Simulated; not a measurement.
# Stack of 1T-ZrSSe under alpha-Ga2Se3 ferroelectric layer, shifted by a third of the diagonal in a perpendicular field, part 2 of 2

Aim: how the stack of 1T-ZrSSe under alpha-Ga2Se3 ferroelectric layer, shifted by a third of the diagonal screens a field along its normal, and what the field does to its bands. A positive field points along +c.

Plane-wave DFT, PBE-D3(BJ), built-in PAW.

So far. Step 2 (Relaxation): The lattice constant a goes from 3.790 to 3.748 Å.

## 3. Atoms held, field 0, start network

A sawtooth potential applies the field, turning back in the middle of the vacuum. With the dipole correction the typed value is the field outside the slab. The induced dipole is small, so the SCF threshold is tight.

The cell differs from the one that the last finished run ended in (c 56.822 → 30.949 Å).

input.yaml reads:

```yaml
crystal:
  lattice:
    - [3.7483891223, 0.0, 0.0]
    - [-1.8741945612, 3.2462002032, 0.0]
    - [0.0, 0.0, 30.9486840303]
  atoms:
    - { symbol: Se, position: [0.6666666667, 0.3333333333, 0.2908039641] }
    - { symbol: Zr, position: [0.0, 0.0, 0.3433070036] }
    - { symbol: S, position: [0.3333333333, 0.6666666667, 0.3879089284] }
    - { symbol: Se, position: [0.3333333333, 0.6666666667, 0.5029786104] }
    - { symbol: Ga, position: [0.6666666667, 0.3333333333, 0.5407270611] }
    - { symbol: Se, position: [0.6666666667, 0.3333333333, 0.61646034] }
    - { symbol: Ga, position: [0.0, 0.0, 0.6680926242] }
    - { symbol: Se, position: [0.3333333333, 0.6666666667, 0.7091960359] }
kpoints:
  mp_grid: { grid: [12, 12, 1] }
  band_path:
    path: [[0, 0, 0], [0.5, 0, 0], [0.33333333, 0.33333333, 0], [0, 0, 0]]
    npoints: 16
hamiltonian:
  xc: pbe
  dispersion: d3bj
scf:
  occupations: { method: fermi_dirac, width: 0.02585 }
  convergence: { dr2_threshold: 1.0e-10 }
efield:
  axis: 3
  dipole_correction: true
  ramp_position: 0.97
  ramp_width: 0.06
  amplitude: 0
output:
  dos: { projected: true, e_range: [-6, 5] }
  write_potential: true
  write_density: true
  volumetric_format: npy
  elf: true
```

Started as:

```
> dft run input.yaml --threads 4 --pin off --max-ram 6144MiB --backend cpu --events-out ev --progress --plain --runs-dir out
```

Numbers of over 12 decimals in the logs are rounded to 6 here.

What it wrote:

```text
[...]
Crystal: 8 atoms, lattice volume = 376.584 Å³
Basis set: ecut = 420 eV, 7399 PW (Γ)
Bands: 65, of which v1, the nominal top of the filled ones, is band 54 counted from 1 (53 counted from 0)
Symmetry: 6 space group operations
[...]
k-points: 19 of 144 (time reversal used)
[...]
SCF iter   1: F=—  HF=-34537.415343 eV  |F-HF|=—  |Δ(HF+E_count)|=         —  Δρ=1.48e-3  dr2=1.71e-1  ethr=1.77e-3  p=0.012 e·Å  D=5.98e-3 V/Å  ΔV_dip=-0.19 eV  dr2_dipole=7.78e-2  V_vac-E_F(+/−)=5.33/5.52 eV  ⟨swp⟩=7.4  Hψ=4774  notcnv=0  defer=4
efield: sawtooth ramp at fractional position 0.9700 (set: `efield.ramp_position`, or a place that a band, a saddle search or an elastic batch's reference lends), width 0.0600; the density the first Hamiltonian is built on has a dipole p = 0.012 e·Å; the dipole correction subtracts the counter field D = 5.98e-3 V/Å, which shifts the + side's vacuum level by -0.19 eV against the − side's; the planar-averaged density in the ramp window peaks in size at 1.5e-5 e/Å³
[...]
SCF iter   2: F=—  HF=-34537.551853 eV  |F-HF|=—  |Δ(HF+E_count)|=   1.37e-1  Δρ=7.74e-3  dr2=9.70e0  ethr=1.58e-4  p=-0.107 e·Å  D=-5.12e-2 V/Å  ΔV_dip=1.58 eV  dr2_dipole=6.13e0  V_vac-E_F(+/−)=6.38/4.79 eV  ⟨swp⟩=3.4  Hψ=2020  notcnv=0  defer=73
[...]
SCF iter  19: F=-34537.385034 eV  HF=-34537.385034 eV  |F-HF|=7.28e-11  |Δ(HF+E_count)|=  2.62e-10  Δρ=6.25e-8  dr2=1.56e-11  ethr=1.00e-12  p=-0.046 e·Å  D=-2.20e-2 V/Å  ΔV_dip=0.68 eV  dr2_dipole=4.30e-12  V_vac-E_F(+/−)=5.86/5.18 eV  ⟨swp⟩=12.2  Hψ=4314  notcnv=0
SCF 1 converged in 19 iterations: F = -34537.385034 eV  dr2 = 1.56e-11
[...]
NSCF: frozen V_eff on 49 k-points
efield: sawtooth ramp at fractional position 0.9700 (kept from the solve that this one continues, or follows in the run), width 0.0600; the density the first Hamiltonian is built on has a dipole p = -0.046 e·Å; the dipole correction subtracts the counter field D = -2.20e-2 V/Å, which shifts the + side's vacuum level by +0.68 eV against the − side's; the planar-averaged density in the ramp window peaks in size at 1.3e-5 e/Å³
WARN: The output density's exchange-correlation potential varies sharply where the density is thin. Do not read a vacuum level from v_tot or v_xc, or from such a field of the output density. On a cell that repeats whose density bears no net charge and no dipole along the vacuum's axis use v_es (v_loc + v_h of the components); under efield.dipole_correction with no amplitude use v_es + v_field, which holds any externa [...]
SCF converged after 19 iterations
Free energy (F): -34537.385034 eV
[...]
Internal energy: -34537.382835 eV  (E = F + TS)
E sigma→0 (E₀):  -34537.383935 eV
Entropy (-TS):   -0.002199 eV (-0.275 meV/atom)
Fermi energy:    1.360010 eV
Dipole field:    D = -0.022010 V/Å  (p = -0.045807 e·Å, saw-weighted, corrected)
Work function:   Φ+ = 5.8622 eV   Φ− = 5.1811 eV
Levels:          The Fermi level and band energies are counted from a zero that moves with the ramp; work functions are not
[...]
--- Band table (eV; the first three rows and the last of 19) ---
  k-point 0: bands = [... 50 lower, 0.9868, 0.9868, 1.1265, 1.1265, 1.8983, 1.8983, 2.4224, 2.8402, ... 7 higher]
  k-point 1: bands = [... 50 lower, 0.3830, 0.6781, 0.8761, 1.2768, 1.9774, 2.1617, 2.7465, 3.0874, ... 7 higher]
  k-point 2: bands = [... 50 lower, 0.1276, 0.2367, 0.2996, 1.3077, 1.9076, 2.6303, 3.0826, 3.4351, ... 7 higher]
  k-point 18: bands = [... 50 lower, -1.2525, -1.0102, -0.8492, 0.6533, 2.5781, 3.1294, 3.1634, 3.4210, ... 7 higher]
```

The job ended after 43 s (4 threads of Intel Xeon at 2.70GHz, shared host; peak memory 1.4 GiB; 2.7 min of CPU time).

This step gave:

```
energy at zero smearing            : -34537.3839 eV
dipole along the normal            : -0.04581 e·Å
gap along the path                 : 0.08087 eV
smallest direct gap along the path : 0.4248 eV
step between the vacuum levels     : 0.6812 eV
ionisation energy, upper face      : 5.910 eV
electron affinity, upper face      : 5.830 eV
ionisation energy, lower face      : 5.229 eV
gap, the smaller of path and mesh  : 0.08087 eV
```

Running mean over a fixed 2.7 Å (it still follows the layers) of the planar mean; the ramp of the sawtooth is left out. The electron's electrostatic potential energy less the Fermi level by z:

| z (Å) | electron's electrostatic potential energy less the Fermi level (eV) |
| --- | --- |
| 4 | 5.18 |
| 5 | 5.18 |
| 6 | 5.14 |
| 7 | 4.41 |
| 8 | 1.59 |
| 9 | -2.70 |
| 10 | -7.47 |
| 11 | -8.46 |
| 12 | -4.56 |
| 13 | 0.630 |
| 14 | 2.23 |
| 15 | -1.04 |
| 16 | -4.11 |
| 17 | -2.91 |
| 18 | -1.27 |
| 19 | -1.22 |
| 20 | -3.20 |
| 21 | -3.57 |
| 22 | -1.55 |
| 23 | 2.24 |
| 24 | 5.15 |
| 25 | 5.83 |
| 26 | 5.86 |
| 27 | 5.86 |

The density of states has structure finer than the step of the table below, so its rows give means over 0.25 eV, whole bins alone (the curve runs from -6 to 2.02 eV). Peaks (eV: height): -4.350: 9.91, -4.150: 18.7, -4.020: 10.9, -3.410: 12.2, -3.240: 15.7, 1.770: 11.1, 1.880: 11.3.

Density of states against energy, zero at the Fermi level of the run, which the smearing sets inside the gap; means over each step:

energy (eV), density of states (states/eV a cell) and a bar:
```
    -5.75        0.7 #
    -5.50        0.6 
    -5.25        0.8 #
    -5.00        1.8 #####
    -4.75        3.9 ############
    -4.50        4.0 ############
    -4.25        8.8 ##############################
    -4.00        6.9 #######################
    -3.75        5.5 ##################
    -3.50        7.9 ###########################
    -3.25        7.7 ##########################
    -3.00        4.0 ############
    -2.75        6.1 ####################
    -2.50        6.0 ####################
    -2.25        6.5 ######################
    -2.00        7.7 ##########################
    -1.75        6.0 ####################
    -1.50        4.8 ###############
    -1.25        5.5 ##################
    -1.00        2.1 #####
    -0.75        4.0 #############
    -0.50        2.9 #########
    -0.25        2.0 #####
     0.00        0.6 
     0.25        1.5 ###
     0.50        2.2 ######
     0.75        3.2 #########
     1.00        1.6 ####
     1.25        1.9 #####
     1.50        3.9 ############
     1.75        5.7 ###################
```

Projected DOS per atom over height of the atomic layer and energy from the Fermi level. Layers: Se Zr S Se Ga Se Ga Se from below.

Ten even steps from '_' (0.00 states/eV) to '@' (2.31 states/eV), each cell a mean:
```
..@@..::--..--::
..**__....__....
__==____________
..@@..__________
__++____________
__..______..____
__________++__==
__________**__##
..__..____--__**
==__::..__--..##
%%..==--__--..--
%%..--++..==::--
==..::**..--..--
==....++..::....
++++@@==........
--++%%==..--....
++==%%==::::....
::::++==::++::::
::--++..________
__....__________
________________
____________..__
```
Columns: height of the atomic layer (Å) from 9 to 21.9 (not evenly spaced); rows upwards: energy from the Fermi level (eV) from -5.96 to 1.96.

The electronic bands at the labelled points (eV, zero at the Fermi level of the run, which the smearing sets inside the gap):

| point | band 51 | band 52 | band 53 | band 54 | band 55 | band 56 | band 57 | band 58 |
| --- | --- | --- | --- | --- | --- | --- | --- | --- |
| Γ | -0.37 | -0.37 | -0.23 | -0.23 | 0.54 | 0.54 | 1.06 | 1.48 |
| halfway | -1.55 | -1.42 | -1.21 | -0.14 | 0.36 | 1.66 | 1.77 | 2.01 |
| M | -2.07 | -1.76 | -1.25 | -0.39 | 0.03 | 1.08 | 1.49 | 2.09 |
| halfway | -2.43 | -2.16 | -1.63 | -0.74 | 0.71 | 1.75 | 2.00 | 2.11 |
| K | -2.61 | -2.37 | -2.21 | -0.71 | 1.22 | 1.77 | 1.80 | 2.06 |
| halfway | -1.55 | -1.39 | -1.04 | -0.80 | 0.87 | 1.30 | 2.19 | 2.26 |
| Γ | -0.37 | -0.37 | -0.23 | -0.23 | 0.54 | 0.54 | 1.06 | 1.48 |

Valence density in the ca plane at fractional y = 0.333, with atoms of Se and Ga within 0.2 Å of it. It is the smooth field of the valence electrons, not physical close to the nuclei.

Values in e/Å³, 6 rows by 16 columns, each cell a mean:
```
 0  0  0  0  0  0  0  1  0  0  0  0  0  0  0  1
 0  0  0  0  0  0  2 14  0  0  0  0  0  0  6 10
 0  0  0  0  0  0  1  9  0  0  0  0  0  0  3  5
 0  0  0  0  0  0  0  1  0  0  0  0  0  0  0  0
 0  0  0  0  0  0  0  0  0  0  0  0  0  0  0  0
 0  0  0  0  0  0  0  0  0  0  0  0  0  0  0  0
```
Columns run along c (16.0 Å, from fractional 0.06 to 0.58 of the cell), rows up along a (3.7 Å). Atoms in or near the plane, at fractional coordinates: Se at (0.29, 0.67), Ga at (0.54, 0.67).

ELF in the ca plane at fractional y = 0.333, with atoms of Se and Ga within 0.2 Å of it. It is the smooth field of the valence electrons, not physical close to the nuclei.

Ten even steps from '0' (0.00) to '9' (0.86), each cell a mean:
```
89998631124543100124554322357899852234444210
99878863111110000001232212368888972111111000
98436874100000000000122001378634773000000000
98426874100000000000122010378624773000000000
99778863111110000001232112368878873111111000
89998731124543100023454322357899852234443210
56776311147876300256776532224677532356776531
11232111248997400367777631001122222468888753
01221012248998400378877631000111222468888753
45665211147886300257777532123566522357777642
```
Columns run along c (16.0 Å, from fractional 0.26 to 0.78 of the cell), rows up along a (3.7 Å). Atoms in or near the plane, at fractional coordinates: Se at (0.29, 0.67), Ga at (0.54, 0.67), Se at (0.62, 0.67).

Electrostatic potential energy in the ca plane at fractional y = 0.333, with atoms of Se and Ga within 0.2 Å of it. With pseudopotentials it is smooth inside the atoms' cores, unlike the true potential.

Values in eV, 6 rows by 16 columns, each cell a mean:
```
 -5 -10   0   2   5   6   5   2 -10  -6  -5 -10   2   4   5   7
-11 -12   1   4   6   6   5   0 -19 -16 -12 -11  -1   5   6   7
-11 -13   1   4   5   6   5   1 -18 -14 -11 -13   0   5   6   7
 -1  -5  -1   1   4   6   5   2  -5  -2   0  -4   2   3   4   6
  5   2  -7  -3   1   6   5  -2   1   4   5   4  -1  -2   1   6
  5   2  -5  -2   2   6   5   0   1   3   5   4   0   0   2   6
```
Columns run along c (16.0 Å, from fractional 0.26 to 0.78 of the cell; values clipped at the 3rd and 97th percentile), rows up along a (3.7 Å). Atoms in or near the plane, at fractional coordinates: Se at (0.29, 0.67), Ga at (0.54, 0.67), Se at (0.62, 0.67).

The gap is 0.08 eV, with the valence edge 5.91 eV and the conduction edge 5.83 eV under the upper vacuum level.

## 4. Atoms held, field 0.1 V/Å

input.yaml, as its differences from that of step 3:

```diff
@@ -28,7 +28,6 @@
   dipole_correction: true
-  ramp_position: 0.97
-  ramp_width: 0.06
-  amplitude: 0
+  ramp_position: 0.9645
+  ramp_width: 0.0711
+  amplitude: 0.1
 output:
-  dos: { projected: true, e_range: [-6, 5] }
   write_potential: true
@@ -36,2 +35 @@
   volumetric_format: npy
-  elf: true
```

What it wrote:

```text
[...]
Crystal: 8 atoms, lattice volume = 376.584 Å³
Basis set: ecut = 420 eV, 7399 PW (Γ)
Bands: 65, of which v1, the nominal top of the filled ones, is band 54 counted from 1 (53 counted from 0)
Symmetry: 6 space group operations
[...]
k-points: 19 of 144 (time reversal used)
[...]
k-point 0: bands = [... 50 lower, 0.9983, 0.9983, 1.1368, 1.1368, 1.8877, 1.8877, 2.4281, 2.8323, ... 7 higher]
  k-point 1: bands = [... 50 lower, 0.3678, 0.6894, 0.8868, 1.2873, 1.9662, 2.1505, 2.7423, 3.0886, ... 7 higher]
  k-point 2: bands = [... 50 lower, 0.1198, 0.2482, 0.3156, 1.3181, 1.8960, 2.6187, 3.0716, 3.4421, ... 7 higher]
  k-point 18: bands = [... 50 lower, -1.2691, -1.0076, -0.8359, 0.6712, 2.5680, 3.1156, 3.1749, 3.4081, ... 7 higher]
[key lines of the parts left out:]
SCF converged after 23 iterations
Free energy (F): -34537.385432 eV
Fermi energy:    1.359829 eV
Dipole field:    D = 0.025868 V/Å  (p = 0.053835 e·Å, saw-weighted, corrected)
```

It took 45 s on 4 threads; peak memory 1.2 GiB; 2.8 min of CPU time.

The dipole is 0.0538 e·Å, 0.0996 e·Å from its value without field, and the gap 0.059 eV.

## 5. Atoms held, field -0.1 V/Å

input.yaml, as its differences from that of step 4:

```diff
@@ -30,3 +30,3 @@
   ramp_width: 0.0711
-  amplitude: 0.1
+  amplitude: -0.1
 output:
```

What it wrote:

```text
[...]
Crystal: 8 atoms, lattice volume = 376.584 Å³
Basis set: ecut = 420 eV, 7399 PW (Γ)
Bands: 65, of which v1, the nominal top of the filled ones, is band 54 counted from 1 (53 counted from 0)
Symmetry: 6 space group operations
[...]
k-points: 19 of 144 (time reversal used)
[...]
k-point 0: bands = [... 50 lower, 0.9702, 0.9702, 1.1120, 1.1120, 1.9129, 1.9129, 2.4140, 2.8510, ... 7 higher]
  k-point 1: bands = [... 50 lower, 0.4020, 0.6620, 0.8611, 1.2618, 1.9926, 2.1768, 2.7501, 3.0869, ... 7 higher]
  k-point 2: bands = [... 50 lower, 0.1374, 0.2205, 0.2794, 1.2928, 1.9231, 2.6459, 3.0953, 3.4262, ... 7 higher]
  k-point 18: bands = [... 50 lower, -1.2320, -1.0136, -0.8669, 0.6310, 2.5921, 3.1471, 3.1479, 3.4377, ... 7 higher]
[key lines of the parts left out:]
SCF converged after 22 iterations
Free energy (F): -34537.394574 eV
Fermi energy:    1.359818 eV
Dipole field:    D = -0.069609 V/Å  (p = -0.144866 e·Å, saw-weighted, corrected)
```

Elapsed: 47 s, on 4 threads; peak memory 1.3 GiB; 3 min of CPU time.

The dipole is -0.145 e·Å, -0.0991 e·Å from its value without field, and the gap 0.111 eV.

## 6. Response, atoms held

This step: plane-wave DFT, PBE-D3(BJ), built-in PAW; response to a field along the normal, atoms held.

The dipoles give the slope, and the difference of two potentials shows where the field is screened.

Numbers from this step:

| Item | Value |
| --- | --- |
| equivalent conductor thickness p/(ε₀AE) | 14.77 Å |
| distance between the outer atoms | 12.95 Å |

The dipole of the cell by applied field:

| applied field (V/Å) | dipole of the cell (e·Å) |
| --- | --- |
| -0.1000 | -0.145 |
| 0.0000 | -0.0458 |
| 0.1000 | 0.0538 |

Local field over the applied field, running mean. From the potentials at -0.1 and 0.1 V/Å; running mean over 2.8 Å. The local field over applied field by z:

| z (Å) | local field over applied field |
| --- | --- |
| 5 | 0.996 |
| 6 | 0.963 |
| 7 | 0.795 |
| 8 | 0.485 |
| 9 | 0.179 |
| 10 | 0.0486 |
| 11 | 0.0251 |
| 12 | 0.0398 |
| 13 | 0.0530 |
| 14 | 0.0604 |
| 15 | 0.0378 |
| 16 | 0.0130 |
| 17 | -6.6e-4 |
| 18 | -0.00689 |
| 19 | 0.0162 |
| 20 | 0.0303 |
| 21 | 0.0568 |
| 22 | 0.185 |
| 23 | 0.494 |
| 24 | 0.801 |
| 25 | 0.962 |
| 26 | 0.995 |

Electrons, planar mean, per unit field. Induced electron density against z:

z (Å), induced electron density (e/Å³ per V/Å) and a bar from the least value:
```
        5    0.00001 ##############
        6    0.00014 ###############
        7    0.00106 ###################
        8    0.00360 ##############################
        9    0.00066 #################
       10   -0.00033 #############
       11   -0.00001 ##############
       12    0.00008 ###############
       13   -0.00046 ############
       14    0.00019 ###############
       15    0.00029 ################
       16    0.00003 ###############
       17   -0.00005 ##############
       18    0.00020 ###############
       19   -0.00030 #############
       20   -0.00045 ############
       21    0.00086 ##################
       22   -0.00138 ########
       23   -0.00331 
       24   -0.00105 ##########
       25   -0.00015 ##############
       26   -0.00002 ##############
```

The smaller of the gaps on the path and on the k-mesh, counted as 0 under 0.03 eV. The gap by applied field:

| applied field (V/Å) | gap (eV) |
| --- | --- |
| -0.1000 | 0.111 |
| 0.0000 | 0.0809 |
| 0.1000 | 0.0586 |

By hand: between -0.1 and 0.1 V/Å the dipole changes by 0.1987 e·Å, a slope of 0.9935 e·Å²/V. A perfect conductor of thickness t has p = ε₀AEt, so t = 180.95 × 0.9935 / 12.168 = 14.77 Å (e/ε₀ = 180.95 V·Å, A in Å²).

The induced dipole is that of a conductor 14.77 Å thick.

## 7. What came out

- gap without field: 0.0809 eV
- ionisation energy, upper face: 5.91 eV
- electron affinity, upper face: 5.83 eV
- step between the vacuum levels: 0.681 eV
- equivalent conductor thickness, atoms held: 14.8 Å

In words: The induced dipole equals that of a perfect conductor 14.77 Å thick, while the outer atoms lie 12.95 Å apart; an out-of-plane ε follows only once a thickness t is chosen, by 1 − 1/ε = 14.77 Å / t. The two faces differ: the vacuum level above lies 0.68 eV higher than the one below. The gap goes from 0.08 eV to 0.11 eV at -0.1 V/Å. Semilocal functionals give gaps that are too small, and excitons are not included. Spin-orbit coupling is left out.

[Logs are printed without paths, hosts, clocks, repeated set-up lines and the standing remarks that a program may print on its own settings, such as how far it seeks lower states.]

[Hosts, paths, dates, database ids (printed as entryN), source tags and the programs' standing remarks are cut or masked in the printed files.]

[Maps of the electrostatic potential energy from the program leave out the sawtooth potential of an applied field or a dipole correction, so their vacuum need not be flat; planar profiles and work functions include it.]

[The density of states shown here was stored with 400 of the rows of the run's finer table, so its peaks can read low, often by over a quarter, or be missed, and its means over a window can be off by a tenth or more.]
